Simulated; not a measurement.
# Photoemission of a GaN sheet with a substitutional Se in every 14 sites, part 5 of 5

What would XPS and angle-resolved spectra of a GaN sheet with a substitutional Se in every 14 sites look like?

DFT, PBEsol, plane-wave PAW, default files, scalar-relativistic.

So far, work function, upper face (eV): step 3 (relaxation) 3.72; step 4 (bands, DOS and potential) 3.67.

## 7. Maps in the surface zone

Analysers record intensity over the zone at fixed energy, so the same weights are taken on a square grid of wave vectors.

Contents of input.yaml:

```yaml
crystal:
  lattice:
    - [8.025, 2.7799415461, 0.0]
    - [-6.42, 5.5598830923, 0.0]
    - [0.0, 0.0, 14.641820361]
  atoms:
    - { symbol: Se, position: [0.2330651602, 0.0416786078, 0.5853794362], spin: 0.3 }
    - { symbol: Ga, position: [0.6168505276, 0.522905266, 0.4749403397] }
    - { symbol: "N", position: [0.5248321928, 0.9025306892, 0.4772350084] }
    - { symbol: "N", position: [0.0946120749, 0.6175722779, 0.4646671719] }
    - { symbol: Ga, position: [0.7624232225, 0.948589816, 0.4741011393] }
    - { symbol: Ga, position: [0.1841236244, 0.2505962141, 0.4966560691], spin: 0.3 }
    - { symbol: Ga, position: [0.9038005262, 0.3825607458, 0.4696827623] }
    - { symbol: Ga, position: [0.4916677479, 0.0970751105, 0.4955937771], spin: 0.3 }
    - { symbol: "N", position: [0.9467165617, 0.1891046016, 0.4786326797] }
    - { symbol: "N", position: [0.806733256, 0.7584663619, 0.4673171506] }
    - { symbol: "N", position: [0.665537265, 0.3334744197, 0.4739102381] }
    - { symbol: Ga, position: [0.3312908933, 0.6672951593, 0.471810825] }
    - { symbol: Ga, position: [0.0482714115, 0.811137682, 0.4550469873], spin: 0.3 }
    - { symbol: "N", position: [0.3797335179, 0.4772874622, 0.4768907614] }
magnetization:
  spin_polarized: true
kpoints:
  mp_grid: { grid: [6, 6, 1] }
scf:
  occupations: { method: fermi_dirac, width: 0.03 }
  n_extra_bands: 19
hamiltonian:
  xc: pbesol
  pseudopotentials: { kind: paw }
output:
  forces: true
  write_potential: true
  volumetric_format: []
  eigenstates:
    kpoints:
      - [-0.4092435, 0.1917854, 0.0]
      - [-0.2303052, 0.0486349, 0.0]
      - [-0.051367, -0.0945158, 0.0]
      - [0.1275716, -0.2376664, 0.0]
      - [0.3065098, -0.3808171, 0.0]
      - [0.485448, 0.4760322, 0.0]
      # [... 213 more points ...]
      - [-0.1789382, 0.1431507, 0.0]
      - [0.0, 0.0, 0.0]
    e_range: [-3.0, 1.5]
    unfold: { supercell_matrix: [[3, 1, 0], [-1, 2, 0], [0, 0, 1]] }
efield:
  axis: 3
  dipole_correction: true
```

Started as:

```sh
> dft run input.yaml --threads 4 --pin off --max-ram 14336MiB --backend cpu --events-out ev --progress --plain --runs-dir out
```

Numbers of over 12 decimals in the logs are rounded to 6 here.

Log:

```text
scf.n_extra_bands = 19 over 69 filled bands (N_el = 137.0): the run solves 88 bands
Engine: dft, aarch64-unknown-linux-gnu
Pseudopotentials: kind: paw
Pseudopotential: Se, paw, valence charge 16, recommended cutoff 420 eV (normal), Se.paw
Pseudopotential: Ga, paw, valence charge 13, recommended cutoff 420 eV (normal), Ga.paw
Pseudopotential: N, paw, valence charge 5, recommended cutoff 420 eV (normal), N.paw
Functional definition: PBEsol
  exchange = pbesol_x
  correlation = pbesol_c
Crystal: 14 atoms, lattice volume = 914.606 Å³
Basis set: ecut = 420 eV, 17899 PW (Γ), exchange–correlation on 120×120×200 points (8 copies of the dense FFT grid, shifted against one another)
Bands: 88, of which v1, the nominal top of the filled ones, is band 69 counted from 1 (68 counted from 0)
Symmetry: 1 space group operations
k-points: 20 of 36 (time reversal used)
Non-local potential: Se, projectors of the file, l = 0: 2, l = 1: 2, l = 2: 3, l = 3: 1
Non-local potential: Ga, projectors of the file, l = 0: 2, l = 1: 2, l = 2: 3, l = 3: 1
Non-local potential: N, projectors of the file, l = 0: 2, l = 1: 2, l = 2: 1
PAW form: soft (Blöchl's): semilocal exchange-correlation on the pseudo side does not see the compensation charge
PAW frozen core: Se, regenerated for the run's functional, and the local potential with it (the file was generated under x = pbe(κ = 0.804, μ = 0.219515), c = pbe(β = 0.066725))
PAW frozen core: Ga, regenerated for the run's functional, and the local potential with it (the file was generated under x = pbe(κ = 0.804, μ = 0.219515), c = pbe(β = 0.066725))
PAW frozen core: N, regenerated for the run's functional, and the local potential with it (the file was generated under x = pbe(κ = 0.804, μ = 0.219515), c = pbe(β = 0.066725))
PAW one-centre angular grid: Se, 590 points (default); XC on 64 Gauss nodes
PAW one-centre angular grid: Ga, 590 points (default); XC on 64 Gauss nodes
PAW one-centre angular grid: N, 110 points (default); XC on 64 Gauss nodes
Initial density: superposition of atomic densities (neutral atoms: chi_scale 0, normalization atom)
Starting moments: Σ|m| = 1.2 μB on 4 of 14 sites
Initial wavefunctions: pseudopotential atomic-orbital guess
Functional: x = pbesol(κ = 0.804, μ = 0.123457), c = pbesol(β = 0.046)
SCF iter   1: F=—  HF=-33914.903011 eV  |F-HF|=—  |Δ(HF+E_count)|=         —  Δρ=3.63e-2 (↑3.58e-2 ↓3.63e-2)  dr2=6.25e1  dr2_m=6.72e-1  M=0.068 μB ∫|m|=0.096 μB  β_m=0.30  ethr=3.10e-3  p=-0.000 e·Å  D=-3.54e-6 V/Å  ΔV_dip=0.00 eV  dr2_dipole=2.38e-2  V_vac-E_F(+/−)=5.59/5.59 eV  ⟨swp⟩=7.0  Hψ=14635  notcnv=0  defer=192
[...]
SCF iter  19: F=—  HF=-33898.342324 eV  |F-HF|=—  |Δ(HF+E_count)|=   8.87e-4  Δρ=1.53e-4 (↑1.53e-4 ↓1.09e-4)  dr2=2.75e-4  dr2_m=1.23e-4  M=0.944 μB ∫|m|=1.008 μB  β_m=0.80  ethr=1.47e-8  p=0.020 e·Å  D=3.93e-3 V/Å  ΔV_dip=-0.06 eV  dr2_dipole=5.28e-6  V_vac-E_F(+/−)=3.67/3.73 eV  ⟨swp⟩=3.0  Hψ=7019  notcnv=0  defer=566
SCF iter  20: F=—  HF=-33898.342598 eV  |F-HF|=—  |Δ(HF+E_count)|=   2.74e-4  Δρ=5.12e-5 (↑5.12e-5 ↓5.07e-5)  dr2=8.09e-5  dr2_m=6.91e-6  M=0.953 μB ∫|m|=1.022 μB  β_m=0.65  ethr=1.47e-8  p=0.022 e·Å  D=4.30e-3 V/Å  ΔV_dip=-0.06 eV  dr2_dipole=1.82e-8  V_vac-E_F(+/−)=3.67/3.73 eV  ⟨swp⟩=3.0  Hψ=6808  notcnv=0  defer=566
SCF iter  21: F=—  HF=-33898.342606 eV  |F-HF|=—  |Δ(HF+E_count)|=   7.36e-6  Δρ=2.26e-5 (↑2.26e-5 ↓1.71e-5)  dr2=4.99e-6  dr2_m=2.62e-6  M=0.952 μB ∫|m|=1.020 μB  β_m=0.63  ethr=1.47e-8  p=0.022 e·Å  D=4.29e-3 V/Å  ΔV_dip=-0.06 eV  dr2_dipole=1.56e-10  V_vac-E_F(+/−)=3.67/3.73 eV  ⟨swp⟩=2.3  Hψ=5591  notcnv=0  defer=566
SCF iter  22: F=—  HF=-33898.342615 eV  |F-HF|=—  |Δ(HF+E_count)|=   9.31e-6  Δρ=5.94e-6 (↑5.94e-6 ↓4.31e-6)  dr2=6.05e-7  dr2_m=1.43e-7  M=0.951 μB ∫|m|=1.018 μB  β_m=0.56  ethr=3.64e-9  p=0.022 e·Å  D=4.27e-3 V/Å  ΔV_dip=-0.06 eV  dr2_dipole=7.05e-9  V_vac-E_F(+/−)=3.67/3.73 eV  ⟨swp⟩=2.5  Hψ=5515  notcnv=0  defer=566
SCF iter  23: F=—  HF=-33898.342615 eV  |F-HF|=—  |Δ(HF+E_count)|=   1.04e-7  Δρ=5.67e-6 (↑5.67e-6 ↓3.95e-6)  dr2=2.17e-7  dr2_m=1.79e-7  M=0.951 μB ∫|m|=1.018 μB  β_m=0.56  ethr=4.42e-10  p=0.022 e·Å  D=4.27e-3 V/Å  ΔV_dip=-0.06 eV  dr2_dipole=4.49e-9  V_vac-E_F(+/−)=3.67/3.73 eV  ⟨swp⟩=2.0  Hψ=5240  notcnv=0  defer=566
iter 24 did not close the SCF: its close was put off for a magnetic moment that had not settled (scf_convergence_deferred on its scf_iter line)
SCF iter  24: F=-33898.342615 eV  HF=-33898.342615 eV  |F-HF|=1.74e-8  |Δ(HF+E_count)|=   5.22e-7  Δρ=8.17e-7 (↑8.17e-7 ↓7.46e-7)  dr2=1.00e-8  dr2_m=2.97e-9  M=0.951 μB ∫|m|=1.019 μB  β_m=0.65  ethr=7.30e-11  p=0.022 e·Å  D=4.28e-3 V/Å  ΔV_dip=-0.06 eV  dr2_dipole=1.30e-12  V_vac-E_F(+/−)=3.67/3.73 eV  ⟨swp⟩=23.3  Hψ=31938  notcnv=0
iter 25 did not close the SCF: its close was put off for a magnetic moment that had not settled (scf_convergence_deferred on its scf_iter line)
SCF iter  25: F=-33898.342615 eV  HF=-33898.342615 eV  |F-HF|=4.51e-10  |Δ(HF+E_count)|=   2.02e-8  Δρ=4.63e-7 (↑4.63e-7 ↓3.82e-7)  dr2=4.72e-9  dr2_m=6.02e-10  M=0.951 μB ∫|m|=1.019 μB  β_m=0.60  ethr=7.31e-12  p=0.022 e·Å  D=4.28e-3 V/Å  ΔV_dip=-0.06 eV  dr2_dipole=5.65e-11  V_vac-E_F(+/−)=3.67/3.73 eV  ⟨swp⟩=8.1  Hψ=21706  notcnv=0
SCF iter  26: F=-33898.342616 eV  HF=-33898.342616 eV  |F-HF|=3.71e-10  |Δ(HF+E_count)|=   2.56e-9  Δρ=1.63e-7 (↑1.07e-7 ↓1.63e-7)  dr2=3.74e-10  dr2_m=9.41e-11  M=0.951 μB ∫|m|=1.019 μB  ethr=3.44e-12  p=0.022 e·Å  D=4.28e-3 V/Å  ΔV_dip=-0.06 eV  dr2_dipole=4.26e-12  V_vac-E_F(+/−)=3.67/3.73 eV  ⟨swp⟩=7.4  Hψ=21183  notcnv=0
SCF 1 converged in 26 iterations: F = -33898.342616 eV  dr2 = 3.74e-10
[...]
WARN: The output density's exchange-correlation potential varies sharply where the density is thin. Do not read a vacuum level from v_tot or v_xc, or from such a field of the output density. On a cell that repeats whose density bears no net charge and no dipole along the vacuum's axis use v_es (v_loc + v_h of the components); under efield.dipole_correction with no amplitude use v_es + v_field, which holds any externa [...]
NSCF: frozen V_eff on 221 k-points
```

Run time: 18 min. Hardware: 4 threads of Arm Neoverse V1, shared host; peak memory 14 GiB.

The run was cut off at the time limit after its SCF loop had closed; no result of it is taken.

## 8. Results

```yaml
work_function: 3.67 eV (other face 3.73 eV)
```

In words: The Fermi level of a GaN sheet with a substitutional Se in every 14 sites lies 3.67 eV (other face 3.73 eV) below the vacuum. A full set of core levels wasn't obtained: the program found some holes in another magnetic state than the cell without them, and gave no levels for those. At 21.2 eV the valence spectrum has its highest listed peaks within 10.8 eV at 2.4 eV (N 2p), 3.3 eV (N 2p) and 7.6 eV (N 2p). At 1486.7 eV the valence spectrum has its highest listed peaks within 13 eV at 3.5 eV (Se 4p), 4.3 eV (mixed, Se 4p leading), 6.4 eV (mixed, Ga 4s leading) and 7.6 eV (Ga 4s), and the deeper Ga 3d line at 15.3 eV is higher still (without the spin–orbit splitting that a measurement shows). The shell named is the one with most of the intensity, cross sections included, not always the one with most states there. In the main run, from 1486.7 eV towards hard X-rays the Ga 4s share grows by 29 points, as its cross section falls more slowly with photon energy than those of the shells it gains on. The state is magnetic, reached from one typed start; no other magnetic start was tried. Semilocal functionals put filled localised shells such as Ga 3d too near the top of the filled states. The program warns of density or levels in the vacuum in some of these runs, so vacuum levels and energy differences can be a little off.

[Logs are printed without paths, hosts, clocks, repeated set-up lines and the standing remarks that a program may print on its own settings, such as how far it seeks lower states.]

[Hosts, paths, dates, database ids (printed as entryN), source tags and the programs' standing remarks are cut or masked in the printed files.]

[Maps of the electrostatic potential energy from the program leave out the sawtooth potential of an applied field or a dipole correction, so their vacuum need not be flat; work functions include it.]
